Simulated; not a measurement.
# Offsets and T(E) for GaAs/AlAs, part 4 of 4

Wanted: offsets, T(E) and decay with thickness for GaAs/AlAs. The lead is GaAs zinc blende(111) and the layer set into it AlAs zinc blende(111), on a common net of side 4.059 Å (-0.2 % and +0.2 % against typed lattice constants near PBE's). Layer spacings come from each crystal relaxed along the normal on that net, and the joins take bond lengths estimated from both crystals. The first steps treat the bulk crystals alone. LDA has lattice constants of its own, so the true strain differs. A measured valence offset exists (0.57 eV, GaAs higher) and is compared at the end.

LDA DFT, plane waves, PAW files (the session's first sound run).

So far. Step 9 (T(E) of the stack, stack GaAs 12 / AlAs 8, barrier …): At the listed wavevectors the lead's channels close after -0.08 eV and open again at +0.08 eV (grid energies). At +0.28 eV, 0.2 eV over the upper of these grid energies, the mean transmission is 0.30, and at -0.28 eV it is 0.48. In the worse lead the potential repeats within 14 meV, which the program lets pass. Step 11 (Band offsets): The valence offset is -0.46 eV.

### 13. Relaxation

This step: LDA DFT, plane waves, PAW files.

The stack is relaxed at a fixed cell, since the spacings at the joins were only estimated. The total length stays as laid. The atoms in the middle of the lead are held.

Contents of input.yaml:

```yaml
crystal:
  lattice:
    - [4.059, 0.0, 0.0]
    - [-2.0295, 3.515197114, 0.0]
    - [2.0295, -1.1717323713, 32.0367581144]
  atoms:
    - { symbol: As, position: [0.0, 0.0, 0.0] }
    - { symbol: Ga, position: [0.3253612762, 0.6746387238, 0.0239161713] }
    - { symbol: As, position: [0.3000785388, 0.6999214612, 0.0997643835] }
    - { symbol: Ga, position: [0.6254398151, 0.3745601849, 0.1236805548] }
    - { symbol: As, position: [0.6001570776, 0.3998429224, 0.1995287671] }
    - { symbol: Ga, position: [-0.0744816461, 0.0744816461, 0.2234449384] }
    - { symbol: As, position: [-0.0997643835, 0.0997643835, 0.2992931506] }
    - { symbol: Ga, position: [0.2255968927, 0.7744031073, 0.3232093219] }
    - { symbol: As, position: [0.2003141553, 0.7996858447, 0.3990575341] }
    - { symbol: Ga, position: [0.5256754315, 0.4743245685, 0.4229737054] }
    - { symbol: As, position: [0.5003926941, 0.4996073059, 0.4988219176] }
    - { symbol: Ga, position: [-0.1742460297, 0.1742460297, 0.522738089] }
    - { symbol: As, position: [-0.1996357436, 0.1996357436, 0.5989072308] }
    - { symbol: Al, position: [0.1256390915, 0.8743609085, 0.6230827255] }
    - { symbol: As, position: [0.1002464482, 0.8997535518, 0.6992606555] }
    - { symbol: Al, position: [0.4255212833, 0.5744787167, 0.7234361502] }
    - { symbol: As, position: [0.4001286399, 0.5998713601, 0.7996140802] }
    - { symbol: Al, position: [-0.274596525, 0.274596525, 0.8237895749] }
    - { symbol: As, position: [-0.2999891683, 0.2999891683, 0.8999675049] }
    - { symbol: Al, position: [0.0252856668, 0.9747143332, 0.9241429996] }
kpoints:
  mp_grid: { grid: [8, 8, 1] }
scf:
  occupations: { method: fixed }
  max_iter: 120
hamiltonian:
  xc: lda
output:
  eigenvalues: false
  forces: true
relax:
  f_tol: 0.03
  max_steps: 40
  constraints: [{ sites: [2, 3, 4, 5, 6, 7, 8, 9] }]
```

Launch:

```
> dft run input.yaml --threads 4 --pin off --max-ram 16384MiB --backend cpu --events-out ev --progress --plain --runs-dir out
```

Numbers of over 12 decimals in the logs are rounded to 6 here.

Output:

```text
[...]
settings of this run that can trade accuracy for cost: output.eigenvalues: false. Do not mix this run's numbers with those of runs without the same settings; the input reference describes each key
[...]
Crystal: 20 atoms, lattice volume = 457.106 Å³
Basis set: ecut = 420 eV, 8933 PW (Γ)
Bands: 144, of which v1, the nominal top of the filled ones, is band 120 counted from 1 (119 counted from 0)
Symmetry: 2 space group operations
k-points: 21 of 64 (time reversal used)
[...]
SCF iter   1: F=—  HF=-72037.518571 eV  |F-HF|=—  |Δ(HF+E_count)|=         —  Δρ=4.74e-3  dr2=6.98e-2  ethr=1.77e-3  ⟨swp⟩=4.7  Hψ=9029  notcnv=0  defer=410
[...]
SCF iter   6: F=-72037.490135 eV  HF=-72037.490146 eV  |F-HF|=1.14e-5  |Δ(HF+E_count)|=   1.01e-5  Δρ=4.79e-5  dr2=1.15e-5  ethr=9.37e-9  ⟨swp⟩=4.0  Hψ=10563  notcnv=0
SCF 1 converged in 6 iterations: F = -72037.490135 eV  dr2 = 1.15e-5
[...]
relax step   1: F+E_penalty+E_count = -72037.49013493 eV  Δ(F+E_penalty+E_count) = +0.000e0 eV  max|allowed force component| = 7.134e-2 eV/Å  Δτ_max = 0.0000 Å  (6 SCF iters, dr2 threshold 2.25e-5 eV, accepted)
[...]
SCF iter   7: F=-72037.490774 eV  HF=-72037.490774 eV  |F-HF|=1.09e-8  |Δ(HF+E_count)|=   3.32e-9  Δρ=1.51e-6  dr2=1.70e-8  ethr=4.17e-11  ⟨swp⟩=4.0  Hψ=9525  notcnv=0
SCF 2 converged in 7 iterations: F = -72037.490774 eV  dr2 = 1.70e-8
[...]
relax step   2: F+E_penalty+E_count = -72037.49077403 eV  Δ(F+E_penalty+E_count) = -6.391e-4 eV  max|allowed force component| = 1.588e-2 eV/Å  Δτ_max = 0.0131 Å  (7 SCF iters, accepted)
SCF converged after 7 iterations
Free energy (F): -72037.490774 eV
[...]
Internal energy: -72037.490774 eV  (E = F + TS)
E sigma→0 (E₀):  -72037.490774 eV
Fermi energy:    7.212217 eV
[...]
--- Forces (eV/Å), atoms counted from 1 ---
  atom   1  As     0.00000269    -0.00000156     0.01565347
  atom   2  Ga     0.00000006    -0.00000004    -0.00798607
  atom   3  As     0.00001337    -0.00000772    -0.00442008
  atom   4  Ga    -0.00001189     0.00000687    -0.00096609
  atom   5  As    -0.00004746     0.00002740    -0.00667326
  atom   6  Ga     0.00002716    -0.00001568     0.00478433
  atom   7  As     0.00005330    -0.00003077    -0.00466809
  atom   8  Ga    -0.00002850     0.00001646     0.00484638
  atom   9  As     0.00000466    -0.00000269    -0.00395712
  atom  10  Ga    -0.00000673     0.00000388     0.01248939
  atom  11  As    -0.00000084     0.00000048     0.00089054
  atom  12  Ga    -0.00000478     0.00000276    -0.00362873
  atom  13  As     0.00000713    -0.00000412    -0.01588438
  atom  14  Al    -0.00000117     0.00000067     0.01077004
  atom  15  As    -0.00000264     0.00000153     0.00281441
  atom  16  Al    -0.00000546     0.00000315     0.00039790
  atom  17  As     0.00000719    -0.00000415    -0.00341169
  atom  18  Al    -0.00000337     0.00000194    -0.00192085
  atom  19  As    -0.00000574     0.00000331    -0.00226070
  atom  20  Al    -0.00000115     0.00000067     0.00316968
  max |Σ_I F_I| component: 3.91e-5 eV/Å
--- Relaxed structure (2 steps of the walk, 2 accepted, 0 SCFs on fresh bases) ---
  F+E_penalty+E_count = -72037.49077403 eV   max|allowed force component| = 1.588e-2 eV/Å
  atoms:
    - { symbol: As, position: [6.921528759048435e-5, -6.921528759045147e-5, -0.000207895] }
    - { symbol: Ga, position: [0.325337, 0.674663, 0.023986] }
    - { symbol: As, position: [0.300079, 0.699921, 0.0997643835] }
    - { symbol: Ga, position: [0.625440, 0.374560, 0.1236805548] }
    - { symbol: As, position: [0.600157, 0.399843, 0.199529] }
    - { symbol: Ga, position: [-0.074482, 0.074482, 0.2234449384] }
    - { symbol: As, position: [-0.099764, 0.099764, 0.299293] }
    - { symbol: Ga, position: [0.2255968927, 0.7744031073, 0.323209] }
    - { symbol: As, position: [0.200314, 0.799686, 0.3990575341] }
    - { symbol: Ga, position: [0.525675, 0.474325, 0.422974] }
    - { symbol: As, position: [0.500393, 0.499607, 0.498819] }
    - { symbol: Ga, position: [-0.174312, 0.174312, 0.522934] }
    - { symbol: As, position: [-0.199646, 0.199646, 0.598947] }
    - { symbol: Al, position: [0.125725, 0.874275, 0.622831] }
    - { symbol: As, position: [0.100320, 0.899680, 0.699030] }
    - { symbol: Al, position: [0.425582, 0.574418, 0.723245] }
    - { symbol: As, position: [0.400201, 0.599799, 0.799389] }
    - { symbol: Al, position: [-0.274526, 0.274526, 0.823571] }
    - { symbol: As, position: [-0.299909, 0.299909, 0.899715] }
    - { symbol: Al, position: [0.025418, 0.974582, 0.923735] }
[...]
```

Wall time 64 s (4 threads of Arm Neoverse V1, shared host); peak memory 2 GiB.

Relaxation path:

```
step  energy less that of the first step (eV)  largest force component (eV/Å)
   1                                   0.0000                          0.0713
   2                                  -0.0006                          0.0159
```

The atoms that moved most (Å):

```
atom     dx     dy      dz  length
Al20  0.000  0.000  -0.013   0.013
As19  0.000  0.000  -0.008   0.008
Al14  0.000  0.000  -0.008   0.008
As15  0.000  0.000  -0.007   0.007
As17  0.000  0.000  -0.007   0.007
Al18  0.000  0.000  -0.007   0.007
 As1  0.000  0.000  -0.007   0.007
Ga12  0.000  0.000   0.006   0.006
```

This step gave:

- free energy: -72037.4908 eV
- Fermi energy: 7.212 eV

The largest force component on a free atom ends at 0.016 eV/Å.

### 14. T(E) with relaxed joins, stack GaAs 12 / AlAs 8, barrier thickness 12.85 Å

This step: LDA DFT, plane waves, PAW files; ballistic transmission by layer matching, the first crystal as both leads.

T(E) again on the relaxed positions.

Contents of input.yaml:

```yaml
crystal:
  lattice:
    - [4.059, 0.0, 0.0]
    - [-2.0295, 3.515197114, 0.0]
    - [2.0295, -1.1717323713, 32.0367581144]
  atoms:
    - { symbol: As, position: [6.92153e-05, -6.92153e-05, -0.0002078954] }
    - { symbol: Ga, position: [0.3253374936, 0.6746625064, 0.0239864714] }
    - { symbol: As, position: [0.3000785388, 0.6999214612, 0.0997643835] }
    - { symbol: Ga, position: [0.6254398151, 0.3745601849, 0.1236805548] }
    - { symbol: As, position: [0.6001570776, 0.3998429224, 0.1995287671] }
    - { symbol: Ga, position: [-0.0744816461, 0.0744816461, 0.2234449384] }
    - { symbol: As, position: [-0.0997643835, 0.0997643835, 0.2992931506] }
    - { symbol: Ga, position: [0.2255968927, 0.7744031073, 0.3232093219] }
    - { symbol: As, position: [0.2003141553, 0.7996858447, 0.3990575341] }
    - { symbol: Ga, position: [0.5256754315, 0.4743245685, 0.4229737054] }
    - { symbol: As, position: [0.5003928853, 0.4996071147, 0.4988188512] }
    - { symbol: Ga, position: [-0.1743119531, 0.1743119531, 0.5229342499] }
    - { symbol: As, position: [-0.1996464945, 0.1996464945, 0.598946959] }
    - { symbol: Al, position: [0.125724726, 0.874275274, 0.6228306299] }
    - { symbol: As, position: [0.1003200437, 0.8996799563, 0.6990300523] }
    - { symbol: Al, position: [0.4255821021, 0.5744178979, 0.723244687] }
    - { symbol: As, position: [0.4002014138, 0.5997985862, 0.7993893377] }
    - { symbol: Al, position: [-0.2745263534, 0.2745263534, 0.8235714031] }
    - { symbol: As, position: [-0.2999088916, 0.2999088916, 0.8997148398] }
    - { symbol: Al, position: [0.025418022, 0.974581978, 0.9237354614] }
kpoints:
  mp_grid: { grid: [8, 8, 1] }
scf:
  occupations: { method: fermi_dirac, width: 0.02585 }
  max_iter: 120
hamiltonian:
  xc: lda
output:
  eigenvalues: true
  transmission:
    leads: [[5, 7]]
    kpoints: [[0.0, 0.0], [-0.0286, 0.013]]
    e_range: [-1.56, 2.04]
    de: 0.04
  write_potential: true
  write_density: true
  volumetric_format: npy
checkpoint:
  write: relaxed.run
  compress: false
  write_wavefunctions: false
```

Output:

```text
Warning: the atoms were moved onto the symmetric positions of the space group found under crystal.symmetry.tolerance 1.0e-5 (fractional; no operation is sought that the atoms, as they stand in a round, miss by more than twice it, and no atom is moved by as much as it), and the run uses the moved positions. Before a round's move an operation carried an atom to 4.02e-5 Å from where it should land, the largest such dist [...]
[...]
Crystal: 20 atoms, lattice volume = 457.106 Å³
Basis set: ecut = 420 eV, 8933 PW (Γ)
Bands: 144, of which v1, the nominal top of the filled ones, is band 120 counted from 1 (119 counted from 0)
Symmetry: 2 space group operations
k-points: 21 of 64 (time reversal used)
[...]
SCF iter   1: F=—  HF=-72037.518823 eV  |F-HF|=—  |Δ(HF+E_count)|=         —  Δρ=4.71e-3  dr2=6.96e-2  ethr=1.77e-3  ⟨swp⟩=6.1  Hψ=11154  notcnv=0  defer=34
[...]
SCF iter   9: F=-72037.490774 eV  HF=-72037.490774 eV  |F-HF|=4.89e-8  |Δ(HF+E_count)|=   4.53e-8  Δρ=1.73e-6  dr2=4.49e-8  ethr=4.17e-11  ⟨swp⟩=8.4  Hψ=11352  notcnv=0
SCF 1 converged in 9 iterations: F = -72037.490774 eV  dr2 = 4.49e-8
[...]
transmission: 12 of 80 steps passed
transmission: 20 of 80 steps passed
[...]
transmission: 80 of 80 steps passed
SCF converged after 9 iterations
Free energy (F): -72037.490774 eV
[...]
Internal energy: -72037.490772 eV  (E = F + TS)
E sigma→0 (E₀):  -72037.490773 eV
Entropy (-TS):   -0.000002 eV (-0.000 meV/atom)
Fermi energy:    7.443786 eV
[...]
--- Band table (eV; the first three rows and the last of 21) ---
  k-point 0: bands = [... 116 lower, 6.8987, 7.0819, 7.0819, 7.2122, 7.6759, 7.7604, 7.9071, 8.0654, ... 20 higher]
  k-point 1: bands = [... 116 lower, 6.5641, 6.7260, 6.9176, 7.0088, 8.8074, 8.8503, 8.9327, 9.0678, ... 20 higher]
  k-point 2: bands = [... 116 lower, 6.3167, 6.3647, 6.5077, 6.5186, 8.7478, 9.0143, 9.0889, 9.1609, ... 20 higher]
  k-point 20: bands = [... 116 lower, 5.7934, 5.8411, 6.0513, 6.1679, 8.2450, 8.3422, 8.5243, 8.5687, ... 20 higher]
--- Transmission ---
  basis      : 121 plane waves across, 40 finite elements along
  points     : 2, as listed
[...]
channels       : 0.000000e0 a spin
[...]
slowest decay  : 0.0110 /Å at (0.0000, 0.0000)
  junction   : crystal 0 to crystal 0, 11.95 to 40.79 Å
    transmission   : 0.000000e0 a spin
[...]
```

Elapsed: 69 s, on 4 threads; peak memory 2 GiB; 4.5 min of CPU time.

This step gave:

* Fermi energy: 7.444 eV
* potential step in the lower lead: 13.4 meV

One spin. Table of transmission, mean over the listed wavevectors by energy, zero at the Fermi level:

energy (eV), transmission, mean over the listed wavevectors and a bar:
```
   -1.520       1.23 #############
   -1.400       2.07 #######################
   -1.320       2.65 #############################
   -1.280       2.75 ##############################
   -1.200       2.42 ##########################
   -1.120       2.09 #######################
   -1.000       2.37 ##########################
   -0.960       2.52 ############################
   -0.920       2.37 ##########################
   -0.800       0.90 ##########
   -0.720       0.60 #######
   -0.600       0.41 ####
   -0.520       0.63 #######
   -0.480       0.71 ########
   -0.400       0.70 ########
   -0.320       0.59 ######
   -0.200       0.36 ####
   -0.120       0.11 #
    0.000       0.00 
    0.120       0.16 ##
    0.200       0.16 ##
    0.320       0.30 ###
    0.360       0.31 ###
    0.400       0.30 ###
    0.480       0.29 ###
    0.600       0.26 ###
    0.720       0.22 ##
    0.800       0.19 ##
    0.880       0.15 ##
    1.000       0.08 #
    1.080       0.02 
    1.200       0.00 
    1.280       0.00 
    1.400       0.00 
    1.480       0.00 
    1.600       0.00 
    1.720       0.00 
    1.800       0.00 
    1.920       0.00 
    2.000       0.00
```

At the listed wavevectors the lead's channels close after -0.08 eV and open again at +0.08 eV (grid energies). At +0.28 eV, 0.2 eV over the upper of these grid energies, the mean transmission is 0.28, and at -0.28 eV it is 0.47. In the worse lead the potential repeats within 13 meV, which the program lets pass.

### 15. Band offsets on the relaxed joins

This step: Band offsets by the line-up of averaged potentials, LDA DFT, plane waves, PAW files.

The spacings at the joins set the interface dipole, so the alignment is repeated on the relaxed stack.

Contents of align.yaml:

```yaml
offset:
  left: { bulk: { run: GaAs.run }, window: [5.598, 11.991], period: 3.1961 }
  right: { bulk: { run: AlAs.run }, window: [22.667, 26.95], period: 3.215 }
  interface: { run: relaxed.run, axis: 3 }
```

Launch:

```
> dft align-bands align.yaml -- --threads 4 --pin off
```

Output:

```text
valence offset -0.459 eV, conduction offset +0.609 eV (right less left)
[...]
line-up +0.1490 eV
```

The job ended after 0.1 s (4 threads).

Numbers from this step:

| Property | Result |
| --- | --- |
| valence-band offset | -0.4587 eV |
| conduction-band offset | 0.6085 eV |
| line-up of the mean potentials | 0.1490 eV |
| climb of the potential across the left window | -0.02478 eV |
| climb of the potential across the right window | 0.01183 eV |

The valence offset is -0.46 eV. Inside the windows the averaged potential varies by 0.025 eV at most, within the program's limit of 0.03 eV. By hand: the valence edge lies +1.815 eV from the mean potential in the first crystal and +1.207 eV in the second, and the means differ by +0.149 eV across the join, so the offset is (+1.207) − (+1.815) + (+0.149) = -0.459 eV.

### 16. A repeat with changed settings

This step: LDA DFT, plane waves, PAW files; ballistic transmission by layer matching, the first crystal as both leads; changed: output.transmission.bias = [0.5].

System of this step: GaAs (12) / AlAs (2). The cell holds 14 atoms: 7 As, 6 Ga and 1 Al. Its edges and angles: a = 4.059 Å, b = 4.059 Å, c = 22.514 Å, α = 95.2°, β = 84.8°, γ = 120.0°. Regions: 0: GaAs, 12 atoms (6 As and 6 Ga); 1: AlAs, 2 atoms (1 As and 1 Al). The structure's axis is c.

This run repeats an earlier one, its twin (the barrier run, GaAs 12 / AlAs 2), with one setting changed (output.transmission.bias; files written aside). The setting was drawn as a possible misstep, on purpose. Where the input is shown as a difference, that is against the step before, not the twin.

Contents of input.yaml:

```yaml
crystal:
  lattice:
    - [4.059, 0.0, 0.0]
    - [-2.0295, 3.515197114, 0.0]
    - [2.0295, -1.1717323713, 22.3917629345]
  atoms:
    - { symbol: As, position: [0.0, 0.0, 0.0] }
    - { symbol: Ga, position: [0.321927404, 0.678072596, 0.0342177879] }
    - { symbol: As, position: [0.2857544173, 0.7142455827, 0.142736748] }
    - { symbol: Ga, position: [0.6076818214, 0.3923181786, 0.1769545359] }
    - { symbol: As, position: [0.5715088347, 0.4284911653, 0.285473496] }
    - { symbol: Ga, position: [-0.1065637613, 0.1065637613, 0.319691284] }
    - { symbol: As, position: [-0.142736748, 0.142736748, 0.428210244] }
    - { symbol: Ga, position: [0.179190656, 0.820809344, 0.462428032] }
    - { symbol: As, position: [0.1430176693, 0.8569823307, 0.570946992] }
    - { symbol: Ga, position: [0.4649450733, 0.5350549267, 0.60516478] }
    - { symbol: As, position: [0.4287720866, 0.5712279134, 0.7136837401] }
    - { symbol: Ga, position: [-0.2493005093, 0.2493005093, 0.747901528] }
    - { symbol: As, position: [-0.2856265515, 0.2856265515, 0.8568796545] }
    - { symbol: Al, position: [0.0361771779, 0.9638228221, 0.8914684663] }
kpoints:
  mp_grid: { grid: [8, 8, 1] }
scf:
  occupations: { method: fermi_dirac, width: 0.02585 }
  max_iter: 120
hamiltonian:
  xc: lda
output:
  eigenvalues: true
  transmission:
    leads: [[5, 7]]
    kpoints: [[0.0, 0.0], [-0.0286, 0.013]]
    e_range: [-1.56, 2.04]
    de: 0.04
    bias: [0.5]
  write_potential: true
  write_density: true
  volumetric_format: npy
```

Launch:

```
> dft run input.yaml --threads 4 --pin off --max-ram 16384MiB --backend cpu --events-out ev --progress --plain --runs-dir out
```

Output:

```text
Error: YAML parse error: error: line 35 column 5: unknown field `bias`, expected one of leads, temperature, e_range, de, kmesh, mesh_tolerance, kpoints, reduced_basis
  --> <input>:35:5
   |
33 |     e_range: [-1.56, 2.04]
34 |     de: 0.04
35 |     bias: [0.5]
   |     ^ unknown field `bias`, expected one of leads, temperature, e_range, de, kmesh, mesh_tolerance, kpoints, reduced_basis
36 |   write_potential: true
37 |   write_density: true
   |
```

Wall time 0.03 s (4 threads); peak memory 0.022 GiB.

The input was rejected at the start.

The program's message: “Error: YAML parse error: error: line 35 column 5: unknown field `bias`, expected one of leads, temperature, e_range, de, kmesh, mesh_tolerance, kpoints, reduced_basis”

The change that led to it: output.transmission.bias = [0.5].

### 17. Summary of results

```
valence-band offset (barrier less lead)    : -0.455 eV
conduction-band offset (barrier less lead) : 0.612 eV
valence-band offset, relaxed joins         : -0.459 eV
conduction-band offset, relaxed joins      : 0.609 eV
```

What this shows: On joins as laid the valence offset is -0.46 eV and the conduction offset +0.61 eV. The second crystal's gap straddles the lead's (type I), so it is a barrier for electrons and for holes. The offsets join the lowest edges, whatever their valley, so carriers of one wavevector can meet a higher barrier. On relaxed joins the offsets are -0.46 and +0.61 eV, of the same type. Experiment puts the valence edge of GaAs 0.57 ± 0.01 eV above that of AlAs (ballistic carrier spectroscopy, as the slope over an AlGaAs series; Bandgap and Band Offsets Determination of Semiconductor Heterostructures using Three-terminal Ballistic Carrier Spectroscopy, 2009). This run gives +0.46 eV, 0.11 eV under it. Strain and layer thickness needn't match the sample's. A semilocal functional narrows gaps, and that error enters the offsets. The transmission is the mean over the listed wavevectors alone, without spin-orbit coupling.

[Logs are printed without paths, hosts, clocks, repeated set-up lines and the standing remarks that a program may print on its own settings, such as how far it seeks lower states.]

[Hosts, paths, dates, database ids (printed as entryN), source tags and the programs' standing remarks are cut or masked in the printed files.]
